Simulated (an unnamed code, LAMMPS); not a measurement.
# An extra electron or hole in glassy 68TiO2-32SiO2 (mol %) (84 atoms), part 2 of 4

Does an extra electron or hole in glassy 68TiO2-32SiO2 (mol %) (84 atoms) stay spread out, or do the atoms trap it?

unnamed code; Kohn-Sham DFT, PBE, PAW (set soft_1), plane waves.

The cell: 19 Ti, 9 Si and 56 O. The quench rate of 10 K/ps is many orders above laboratory rates. The starting topology of bonds comes from the classical model. Sampling is at Γ alone, for a cell whose shortest periodic width is 10 Å.

So far. Step 2 (Single point at the start): The r.m.s. force at the start is 1.1 eV/Å. Step 3 (Relaxation): The relaxation converged after 9 steps, 5.71 eV below its start, with a largest force component of 0.022 eV/Å.

### Step 4. Single point at the relaxed geometry

The electronic structure is read at the final geometry, in a run of its own.

The input, input.yaml:

```yaml
crystal:
  lattice:
    - [10.48081, 0.0, 0.0]
    - [0.0, 10.48081, 0.0]
    - [0.0, 0.0, 10.48081]
  atoms:
    - { symbol: Ti, position: [0.32454, 0.82672, 0.91344] }
    - { symbol: Ti, position: [0.68282, 0.0338, 0.09517] }
    - { symbol: Ti, position: [0.6589, 0.92982, 0.41788] }
    - { symbol: Ti, position: [0.6802, 0.67519, 0.5758] }
    - { symbol: Ti, position: [0.37736, 0.65385, 0.20749] }
    - { symbol: Ti, position: [0.0442, 0.42482, 0.33004] }
    [... 72 atom lines left out ...]
    - { symbol: O, position: [0.2864, 0.01843, 0.38179] }
    - { symbol: O, position: [0.06813, 0.64465, 0.64291] }
    - { symbol: O, position: [0.08498, 0.09986, 0.17503] }
    - { symbol: O, position: [0.71882, 0.32038, 0.79827] }
    - { symbol: O, position: [0.17784, 0.87638, 0.83492] }
    - { symbol: O, position: [0.01006, 0.55485, 0.00064] }
kpoints:
  mp_grid: { grid: [1, 1, 1] }
hamiltonian:
  xc: pbe
  pseudopotentials: { kind: paw, paw: { folder: soft_1 } }
scf:
  occupations: { method: fixed }
output:
  forces: true
  stress: true
  populations: true
  dos:
    method: { smearing: { sigma: 0.1 } }
    de: 0.1
    projected: { site_lists: { O: [O], Si: [Si], Ti: [Ti] } }
  eigenvalues: true
  write_density: true
  write_potential: true
  volumetric_format: npy
  elf: true
```

Started as:

```bash
$ dft run input.yaml --threads 4 --pin off --max-ram 8192MiB --backend cpu --events-out ev --progress --plain --runs-dir out
```

Numbers of over 12 decimals in the logs are rounded to 6 here.

The program printed:

```text
[...]
Crystal: 84 atoms, lattice volume = 1151.290 Å³
Basis set: ecut = 420 eV, 22575 PW (Γ), exchange–correlation on 144×144×144 points (8 copies of the dense FFT grid, shifted against one another)
Bands: 384, of which v1, the nominal top of the filled ones, is band 300 counted from 1 (299 counted from 0)
Symmetry: 1 space group operations
[...]
k-points: 1
[...]
SCF iter   1: F=—  HF=-85125.402054 eV  |F-HF|=—  |Δ(HF+E_count)|=         —  Δρ=7.70e-2  dr2=1.25e2  ethr=3.10e-3  ⟨swp⟩=4.0  Hψ=1211  notcnv=0  defer=75
[...]
SCF iter  17: F=-85095.462710 eV  HF=-85095.462710 eV  |F-HF|=2.60e-8  |Δ(HF+E_count)|=   2.54e-8  Δρ=2.23e-6  dr2=7.23e-8  ethr=1.67e-11  ⟨swp⟩=16.0  Hψ=3176  notcnv=0
SCF 1 converged in 17 iterations: F = -85095.462710 eV  dr2 = 7.23e-8
[...]
SCF converged after 17 iterations
Free energy (F): -85095.462710 eV
[...]
Internal energy: -85095.462710 eV  (E = F + TS)
E sigma→0 (E₀):  -85095.462710 eV
Fermi energy:    4.148477 eV
[...]
--- Forces (eV/Å), atoms counted from 1 ---
  atom   1  Ti     0.00649567     0.00321337     0.00102827
  atom   2  Ti    -0.00131192    -0.01198497     0.01664347
  atom   3  Ti     0.00008780    -0.00364002     0.00751401
  atom   4  Ti    -0.00907246     0.00240524    -0.01188543
  atom   5  Ti     0.01520708    -0.01163055     0.00162999
  atom   6  Ti    -0.00379943    -0.00251103    -0.00054607
  atom   7  Ti    -0.00515657     0.00649346     0.00422996
  atom   8  Ti     0.00396125    -0.00411161     0.01252008
  atom   9  Ti    -0.00973170     0.00171742     0.00037921
  atom  10  Ti     0.01453849     0.01205139    -0.00276103
  atom  11  Ti     0.01099477     0.00473124    -0.00161397
  atom  12  Ti     0.00403798    -0.01211328    -0.00126004
  atom  13  Ti     0.01027946     0.00671364     0.00522401
  atom  14  Ti     0.00313353     0.00160923    -0.00609019
[...]
atom  83  O      0.00431243    -0.00341720     0.00198512
  atom  84  O      0.00027469    -0.00197069    -0.00127771
  max |Σ_I F_I| component: 7.91e-5 eV/Å
--- Stress (GPa, compression-positive) ---
        1.496940      -0.092156      -0.045407
       -0.092154       0.925005       0.148042
       -0.045408       0.148042       0.028800
  P = ⅓ Tr σ = 0.8169 GPa (8.169 kbar)
--- Band table (eV) ---
[...]
--- Löwdin populations: 84 sites ---
  site symbol       q [e]
     0     Ti     10.5672
     1     Ti     10.6016
     2     Ti     10.5786
[...]
83      O      6.6870
  spilling = 0.005820 (of n_electrons = 600.000000)
```

Run time: 15 s. Hardware: 4 threads of AMD EPYC 9R14 (Zen 4), shared host; peak memory 1.7 GiB.

Numbers from this run:

```yaml
free_energy: -85095.4627 eV
free_energy_per_atom: -1013.0412 eV/atom
scf_cycles: 17
pressure: 0.8169 GPa
r_m_s_force_component: 0.0062 eV/Å
longest_force: 0.02651 eV/Å
fermi_energy: 4.148 eV
spacing_of_highest_filled_and_lowest_empty_level: 2.76 eV
spilling_of_the_projection: 0.00582
```

Löwdin charges by element and coordination (they lack the spilled electrons, 0.042 e an atom on average):

| element | coordination | atoms | mean charge (e) | spread | least | most |
| --- | --- | --- | --- | --- | --- | --- |
| O | all | 56 | -0.682 | 0.0473 | -0.771 | -0.599 |
| O | 2 | 47 | -0.674 | 0.0468 | -0.771 | -0.599 |
| O | 3 | 9 | -0.724 | 0.0191 | -0.755 | -0.700 |
| Si | all | 9 | 1.64 | 0.0262 | 1.58 | 1.66 |
| Ti | all | 19 | 1.42 | 0.0164 | 1.39 | 1.45 |
| Ti | 4 | 10 | 1.41 | 0.0122 | 1.39 | 1.43 |
| Ti | 5 | 9 | 1.42 | 0.0185 | 1.39 | 1.45 |

States in the cell by windows of 1 eV, zero at the Fermi level; the larger projections on atomic orbitals stand beside the total:

| from (eV) | to (eV) | total | O p | Ti d | O s |
| --- | --- | --- | --- | --- | --- |
| -18 | -17 | 28.1 | 0.3 | 0.6 | 22.2 |
| -17 | -16 | 54.2 | 0.3 | 2.7 | 45.2 |
| -16 | -15 | 14.2 | 0.0 | 1.0 | 12.3 |
| -15 | -14 | 0.1 | 0.0 | 0.0 | 0.1 |
| -14 | -9 | 0.0 | 0.0 | 0.0 | 0.0 |
| -9 | -8 | 0.1 | 0.1 | 0.0 | 0.0 |
| -8 | -7 | 5.9 | 3.7 | 0.2 | 0.4 |
| -7 | -6 | 10.6 | 6.8 | 0.8 | 1.0 |
| -6 | -5 | 7.4 | 5.4 | 0.6 | 0.2 |
| -5 | -4 | 43.7 | 32.3 | 4.9 | 0.7 |
| -4 | -3 | 69.8 | 51.9 | 14.6 | 0.4 |
| -3 | -2 | 69.9 | 57.3 | 9.6 | 0.6 |
| -2 | -1 | 77.7 | 69.1 | 6.1 | 0.5 |
| -1 | 0 | 49.4 | 46.4 | 1.9 | 0.2 |
| 0 | 1 | 1.4 | 1.3 | 0.1 | 0.0 |
| 1 | 2 | 0.0 | 0.0 | 0.0 | 0.0 |
| 2 | 3 | 7.4 | 0.6 | 6.5 | 0.1 |
| 3 | 4 | 55.9 | 6.7 | 46.0 | 1.0 |
| 4 | 5 | 54.0 | 9.5 | 39.7 | 1.9 |

With fixed occupations the program's Fermi level is the highest filled level; weight inside the gap is the broadening of levels at its edges.

Between -26 and -18 eV lie 15 more states.

The stored curve holds about 448 of the 600 electrons; the rest, give or take the few that broadening carries across the Fermi level, lie in deeper levels below its range.

The levels nearest the highest filled one (over half full), pooled over k-points and spins:

| level less the highest filled one (eV) | occupation |
| --- | --- |
| -0.445 | 2 |
| -0.369 | 2 |
| -0.321 | 2 |
| -0.239 | 2 |
| -0.172 | 2 |
| 0 | 2 |
| 2.76 | 0 |
| 2.83 | 0 |
| 2.89 | 0 |
| 2.97 | 0 |
| 3.03 | 0 |
| 3.05 | 0 |

Electrostatic potential energy in the bc plane at fractional x = 0.672, with atoms of Ti and Si and O within 0.2 Å of it. With pseudopotentials it is smooth inside the atoms' cores, unlike the true potential.

Ten even steps from '_' (-37 eV) to '@' (11 eV), each cell a mean:
```
%%%%%%@@@@@@@@@@@@@@%%**--::--**%%@@@@@@@@@@@@@@@@==....++
@@@@@@@@@@@@@@@@@@@@##--______--##@@@@@@@@@@@@@@@@**----##
%%@@@@@@@@@@@@@@@@@@##--______--##@@@@@@@@@@@@@@%%**++++##
##%%@@@@@@@@@@@@%%****++::..::++%%@@@@@@@@@@@@%%**--....--
******##@@@@@@%%++--==%%######%%@@@@@@@@@@@@@@%%++..____::
++..__::########**++##@@@@@@@@@@@@@@@@@@@@%%++==++--....==
**..__..**++--++##%%@@@@@@@@@@@@@@@@@@@@@@++____--##****##
@@##++**##==--==##@@@@@@@@@@@@@@@@%%######++....++%%%%%%@@
@@@@@@@@%%**++++##@@@@@@@@@@@@@@%%##--..::==**##%%@@@@@@@@
@@@@@@@@@@%%--..::**@@@@@@@@@@@@%%==______..**%%@@@@@@@@@@
@@@@@@@@@@%%::__..++@@@@@@@@@@@@%%++______..**%%@@@@%%%%@@
%%@@@@@@@@%%**--==%%@@@@@@@@@@@@%%##==::::++##%%%%##****##
**%%@@@@%%%%####%%@@@@@@@@@@@@@@@@%%%%######%%%%##==....::
==##%%@@%%######%%@@@@@@@@@@@@@@@@@@@@%%**--==##**..______
++%%@@@@@@%%%%%%%%@@@@@@@@@@%%%%@@@@%%%%**--==##**::____..
##%%@@@@@@%%--::++%%%%%%@@**::..==##++==++**##%%%%**==--++
%%@@@@@@@@**..__::##****##==____::==::::::==##@@@@%%**--==
++@@@@@@@@%%==--++++----++**==--++==::++::--##@@@@%%--____
++%%%%@@@@@@@@%%##==::::==##%%%%%%**::..::++%%@@@@@@==____
++==**##%%@@@@@@%%**====**%%@@@@@@%%##**##%%@@@@@@@@%%**++
____..++%%@@@@@@@@%%##++##@@@@@@@@@@@@@@@@@@@@@@@@@@@@##--
______--##@@@@@@@@%%--__::##@@@@@@@@@@@@@@@@@@@@@@@@%%**..
____..++%%@@@@@@@@%%::__..**@@@@@@@@@@@@@@@@@@@@@@@@%%##--
++==**%%@@@@@@@@@@@@**--==##%%%%@@@@@@@@@@@@@@@@@@##====**
```
Columns run along b (10.5 Å; values clipped at the 3rd and 97th percentile), rows up along c (10.5 Å). Atoms in or near the plane, at fractional coordinates: Ti at (0.03, 0.10), Ti at (0.93, 0.42), Ti at (0.68, 0.58), Ti at (0.46, 0.90), Si at (0.67, 0.27), O at (0.39, 0.07), O at (0.79, 0.71), O at (0.51, 0.31), O at (0.26, 0.56), O at (0.07, 0.74), O at (0.95, 0.25).

ELF in the bc plane at fractional x = 0.672, with atoms of Ti and Si and O within 0.2 Å of it. It is the smooth field of the valence electrons, not physical close to the nuclei.

Values, 13 rows by 16 columns, each cell a mean:
```
0.35 0.03 0.02 0.01 0.05 0.17 0.38 0.58 0.31 0.37 0.37 0.06 0.10 0.66 0.75 0.75
0.13 0.20 0.07 0.12 0.54 0.47 0.46 0.70 0.39 0.31 0.31 0.05 0.04 0.16 0.43 0.35
0.49 0.75 0.50 0.25 0.76 0.81 0.48 0.16 0.05 0.06 0.05 0.29 0.58 0.32 0.67 0.56
0.75 0.63 0.72 0.24 0.48 0.52 0.36 0.04 0.02 0.02 0.10 0.66 0.67 0.69 0.28 0.22
0.44 0.50 0.32 0.54 0.58 0.29 0.04 0.03 0.14 0.11 0.41 0.43 0.60 0.64 0.21 0.09
0.03 0.03 0.29 0.74 0.63 0.76 0.15 0.06 0.21 0.21 0.71 0.67 0.16 0.09 0.04 0.03
0.07 0.07 0.18 0.62 0.68 0.48 0.07 0.02 0.06 0.06 0.29 0.40 0.32 0.10 0.34 0.35
0.18 0.09 0.14 0.38 0.35 0.13 0.05 0.38 0.47 0.18 0.35 0.77 0.77 0.32 0.70 0.71
0.27 0.05 0.42 0.76 0.73 0.37 0.17 0.76 0.69 0.68 0.29 0.62 0.55 0.17 0.38 0.48
0.72 0.14 0.41 0.78 0.66 0.35 0.36 0.54 0.71 0.64 0.21 0.17 0.13 0.22 0.76 0.61
0.43 0.19 0.05 0.22 0.14 0.25 0.34 0.15 0.21 0.19 0.29 0.29 0.11 0.13 0.63 0.59
0.70 0.62 0.07 0.02 0.22 0.69 0.69 0.67 0.16 0.05 0.24 0.26 0.07 0.04 0.12 0.34
0.45 0.31 0.05 0.02 0.24 0.76 0.68 0.56 0.13 0.07 0.05 0.03 0.04 0.47 0.72 0.49
```
Columns run along b (10.5 Å), rows up along c (10.5 Å). Atoms in or near the plane, at fractional coordinates: Ti at (0.03, 0.10), Ti at (0.93, 0.42), Ti at (0.68, 0.58), Ti at (0.46, 0.90), Si at (0.67, 0.27), O at (0.39, 0.07), O at (0.79, 0.71), O at (0.51, 0.31), O at (0.26, 0.56), O at (0.07, 0.74), O at (0.95, 0.25).

Between filled and empty levels lie 2.76 eV (at Γ alone); a semilocal functional tends to put such gaps too low. In a disordered cell it changes from sample to sample, and tail or defect levels can set it. Mean Löwdin charges: O -0.68, Si +1.64, Ti +1.42 e (they miss 0.58 % of the electrons, so they add up to more than the cell's charge). The largest share in the top eV of filled states is O p (95 % of the projected weight), and in the lowest eV of empty states Ti d (86 % of the projected weight).

### Step 5. An extra electron, atoms held

The electron count changes by one with the atoms held: a vertical process, on a uniform background, with spin and a narrow Fermi–Dirac smearing. Its energy against the neutral cell hangs on the program's zero of potential.

The input, input.yaml:

```yaml
crystal:
  lattice:
    - [10.48081, 0.0, 0.0]
    - [0.0, 10.48081, 0.0]
    - [0.0, 0.0, 10.48081]
  atoms:
    [... the 84 atom lines of step 4 ...]
total_charge: -1
kpoints:
  mp_grid: { grid: [1, 1, 1] }
hamiltonian:
  xc: pbe
  pseudopotentials: { kind: paw, paw: { folder: soft_1 } }
scf:
  occupations: { method: fermi_dirac, width: 0.01 }
  lower_state_search: "off"
output:
  forces: true
  stress: true
  populations: intrinsic
  dos:
    method: { smearing: { sigma: 0.1 } }
    de: 0.1
    projected: { site_lists: { O: [O], Si: [Si], Ti: [Ti] } }
  eigenvalues: true
  write_density: true
  write_potential: true
  volumetric_format: npy
magnetization:
  spin_polarized: true
  initial_magnetization: 1
```

The program printed:

```text
[...]
Crystal: 84 atoms, lattice volume = 1151.290 Å³
Basis set: ecut = 420 eV, 22575 PW (Γ), exchange–correlation on 144×144×144 points (8 copies of the dense FFT grid, shifted against one another)
Bands: 385, of which v1, the nominal top of the filled ones, is band 301 counted from 1 (300 counted from 0)
Symmetry: 1 space group operations
[...]
k-points: 1
[...]
Starting moments: Σ|m| = 1 μB on 84 of 84 sites
[...]
SCF iter   1: F=—  HF=-85117.130330 eV  |F-HF|=—  |Δ(HF+E_count)|=         —  Δρ=3.87e-2 (↑3.87e-2 ↓3.73e-2)  dr2=1.23e2  dr2_m=2.75e-1  M=1.000 μB ∫|m|=1.062 μB  β_m=1.00  ethr=3.10e-3  ⟨swp⟩=6.0  Hψ=2742  notcnv=0  defer=120
[...]
spin=Collinear: Resta preconditioning applied to the charge; magnetization (m = ρ↑ − ρ↓) channel mixes plain (no charge-response kernel on spin).
SCF iter   2: F=—  HF=-85099.690355 eV  |F-HF|=—  |Δ(HF+E_count)|=         —  Δρ=2.67e-2 (↑2.67e-2 ↓2.52e-2)  dr2=5.09e1  dr2_m=2.46e-1  M=0.445 μB ∫|m|=0.609 μB  β_m=0.30  ethr=3.10e-3  ⟨swp⟩=2.0  Hψ=1424  notcnv=0  defer=148
[...]
spin=Collinear: Kerker preconditioning applied to the charge; magnetization (m = ρ↑ − ρ↓) channel mixes plain (no charge-response kernel on spin).
SCF iter   3: F=—  HF=-85094.839414 eV  |F-HF|=—  |Δ(HF+E_count)|=    4.85e0  Δρ=1.88e-2 (↑1.88e-2 ↓1.83e-2)  dr2=3.13e1  dr2_m=1.94e-2  M=1.000 μB ∫|m|=1.100 μB  β_m=0.30  ethr=3.10e-3  ⟨swp⟩=3.5  Hψ=1889  notcnv=0  defer=143
SCF iter   4: F=—  HF=-85091.173320 eV  |F-HF|=—  |Δ(HF+E_count)|=    3.67e0  Δρ=1.66e-2 (↑1.66e-2 ↓1.19e-2)  dr2=1.76e1  dr2_m=3.37e-1  M=0.980 μB ∫|m|=1.142 μB  β_m=0.30  ethr=3.10e-3  ⟨swp⟩=3.0  Hψ=1614  notcnv=0  defer=146
[...]
SCF iter  10: F=—  HF=-85088.446746 eV  |F-HF|=—  |Δ(HF+E_count)|=   3.37e-2  Δρ=1.27e-3 (↑1.27e-3 ↓1.08e-3)  dr2=1.58e-1  dr2_m=3.22e-3  M=1.000 μB ∫|m|=1.200 μB  β_m=0.30  ethr=5.82e-5  ⟨swp⟩=5.5  Hψ=1110  notcnv=0  defer=139
[...]
spin-set hold released at iteration 10 (site moments contracting): the magnetisation degrees of freedom join the quasi-Newton model from the next iteration; the mixer history was flushed
SCF iter  11: F=—  HF=-85088.452845 eV  |F-HF|=—  |Δ(HF+E_count)|=   6.10e-3  Δρ=8.38e-4 (↑8.36e-4 ↓8.38e-4)  dr2=1.28e-1  dr2_m=1.23e-3  M=1.000 μB ∫|m|=1.207 μB  β_m=0.58  ethr=2.62e-5  ⟨swp⟩=5.0  Hψ=680  notcnv=0  defer=139
[...]
SCF iter  13: F=—  HF=-85088.478432 eV  |F-HF|=—  |Δ(HF+E_count)|=   1.83e-2  Δρ=3.81e-3 (↑3.81e-3 ↓6.20e-4)  dr2=4.58e-1  dr2_m=3.10e-2  M=1.000 μB ∫|m|=1.248 μB  β_m=0.36  ethr=2.12e-5  ⟨swp⟩=6.0  Hψ=1543  notcnv=0  defer=140
[...]
SCF iter  27: F=-85088.456620 eV  HF=-85088.456620 eV  |F-HF|=8.13e-9  |Δ(HF+E_count)|=   3.16e-9  Δρ=6.26e-7 (↑6.26e-7 ↓2.78e-7)  dr2=1.36e-8  dr2_m=7.21e-10  M=1.000 μB ∫|m|=1.244 μB  β_m=0.42  ethr=4.81e-12  ⟨swp⟩=6.0  Hψ=3767  notcnv=0
SCF iter  28: F=-85088.456620 eV  HF=-85088.456620 eV  |F-HF|=5.38e-10  |Δ(HF+E_count)|=   1.21e-9  Δρ=2.39e-7 (↑2.39e-7 ↓1.18e-7)  dr2=1.77e-9  dr2_m=1.26e-10  M=1.000 μB ∫|m|=1.244 μB  ethr=2.26e-12  ⟨swp⟩=6.0  Hψ=3611  notcnv=0
SCF 1 converged in 28 iterations: F = -85088.456620 eV  dr2 = 1.77e-9
[...]
SCF converged after 28 iterations
Magnetization: 1.0000 μB (301.0000 up, 300.0000 down)
Absolute magnetization: 1.2416 μB (∫|ρ↑−ρ↓|, with the PAW one-centre terms)
[...]
Per-site moments (μB) at R_I (Å): [(0.107362, 0.746109), (0.043218, 0.747998), (0.066641, 0.747498), (0.045183, 0.740524), (0.013781, 0.732096), [...]
Free energy (F): -85088.456620 eV
[...]
Internal energy: -85088.454761 eV  (E = F + TS)
E sigma→0 (E₀):  -85088.455691 eV
Entropy (-TS):   -0.001859 eV (-0.022 meV/atom)
Fermi energy:    7.124235 eV
[...]
Σ components = -85088.456620   (vs F -85088.456620, Δ=0.00e0)
--- Forces (eV/Å), atoms counted from 1 ---
  atom   1  Ti    -0.00091759    -0.08223450     0.24591996
  atom   2  Ti    -0.21639243    -0.06059497     0.06312848
  atom   3  Ti    -0.04894723    -0.22323422     0.15305733
  atom   4  Ti    -0.10050009     0.41225559    -0.05738064
[...]
atom  84  O     -0.01612440     0.00981637     0.00243369
  max |Σ_I F_I| component: 9.71e-6 eV/Å
--- Stress (GPa, compression-positive) ---
        1.682996      -0.058169      -0.043557
       -0.058167       1.068188       0.277489
       -0.043557       0.277489       0.057634
  P = ⅓ Tr σ = 0.9363 GPa (9.363 kbar)
--- Band table (eV) ---
[...]
--- intrinsic populations: 84 sites ---
  site symbol       q [e]    m [muB]
     0     Ti     10.6225     0.1699
     1     Ti     10.6409     0.0703
     2     Ti     10.6236     0.1063
[...]
83      O      6.7588    -0.0001
  spilling = -0.000000 (of n_electrons = 601.000000)
```

Wall time 45 s (4 threads); peak memory 2.6 GiB.

An extra electron, atoms held: the energy stands 7.01 eV above that of the reference, with a moment of 1.00 μB.

The levels nearest the highest filled one (over half full), pooled over k-points and spins:

| level less the highest filled one (eV) | occupation |
| --- | --- |
| -3.18 | 1 |
| -3.04 | 1 |
| -3.04 | 1 |
| 0 | 0.982 |
| 0.0797 | 0.018 |
| 0.118 | 0 |
| 0.158 | 0 |
| 0.171 | 0 |

Spin density in the bc plane at fractional x = 0.672, with atoms of Ti and Si and O within 0.2 Å of it.

Values in e/Å³, 13 rows by 16 columns, each cell a mean:
```
 0.001  0.000  0.000  0.000  0.000  0.000  0.001  0.001  0.000  0.000  0.000  0.000  0.000  0.000 -0.002  0.000
 0.001  0.000  0.000  0.000  0.000  0.000  0.000  0.003  0.001  0.000  0.000  0.000  0.000  0.000  0.006  0.017
 0.001  0.000  0.000  0.000  0.000  0.000  0.000  0.000  0.000  0.000  0.000  0.000  0.000  0.001  0.031  0.024
-0.001 -0.001  0.000  0.000  0.000  0.000  0.000  0.000  0.000  0.000  0.000 -0.001 -0.005 -0.001  0.011  0.005
 0.000  0.000  0.000  0.000  0.000  0.000  0.000  0.000  0.000  0.003  0.010  0.012  0.000  0.000  0.000  0.000
 0.000  0.000  0.000  0.000  0.000  0.000  0.000  0.000  0.000  0.010  0.040  0.037  0.011  0.002  0.001  0.000
 0.004  0.000  0.000  0.000  0.000  0.000  0.000  0.000  0.000  0.000  0.005  0.003  0.003  0.009  0.024  0.016
 0.005  0.000  0.000  0.000  0.000  0.000  0.000  0.000  0.000  0.000  0.000  0.000  0.000  0.005  0.059  0.049
 0.005  0.000  0.000  0.000  0.000  0.000  0.000  0.000  0.000  0.000  0.000  0.000  0.000  0.006  0.020  0.011
-0.002  0.000  0.000  0.000  0.000  0.002  0.001  0.000  0.000  0.000  0.000  0.000  0.000  0.000 -0.004 -0.010
 0.009  0.002  0.000  0.000  0.000  0.000  0.001  0.001  0.000  0.000  0.000  0.000  0.000  0.000  0.000 -0.001
 0.038  0.038  0.007  0.000  0.000  0.000 -0.001  0.000  0.000  0.000  0.000  0.000  0.000  0.000  0.003  0.021
 0.016  0.006  0.002  0.000  0.000  0.000  0.000  0.000  0.000  0.000  0.000  0.000  0.000  0.000 -0.001  0.002
```
Columns run along b (10.5 Å), rows up along c (10.5 Å). Atoms in or near the plane, at fractional coordinates: Ti at (0.03, 0.10), Ti at (0.93, 0.42), Ti at (0.68, 0.58), Ti at (0.46, 0.90), Si at (0.67, 0.27), O at (0.39, 0.07), O at (0.79, 0.71), O at (0.51, 0.31), O at (0.26, 0.56), O at (0.07, 0.74), O at (0.95, 0.25).

(Continued in part 3 of 4.)

[Logs are printed without paths, hosts, clocks, repeated set-up lines and the standing remarks that a program may print on its own settings, such as how far it seeks lower states.]

[Hosts, paths, dates, database ids (printed as entryN), source tags and the programs' standing remarks are cut or masked in the printed files.]
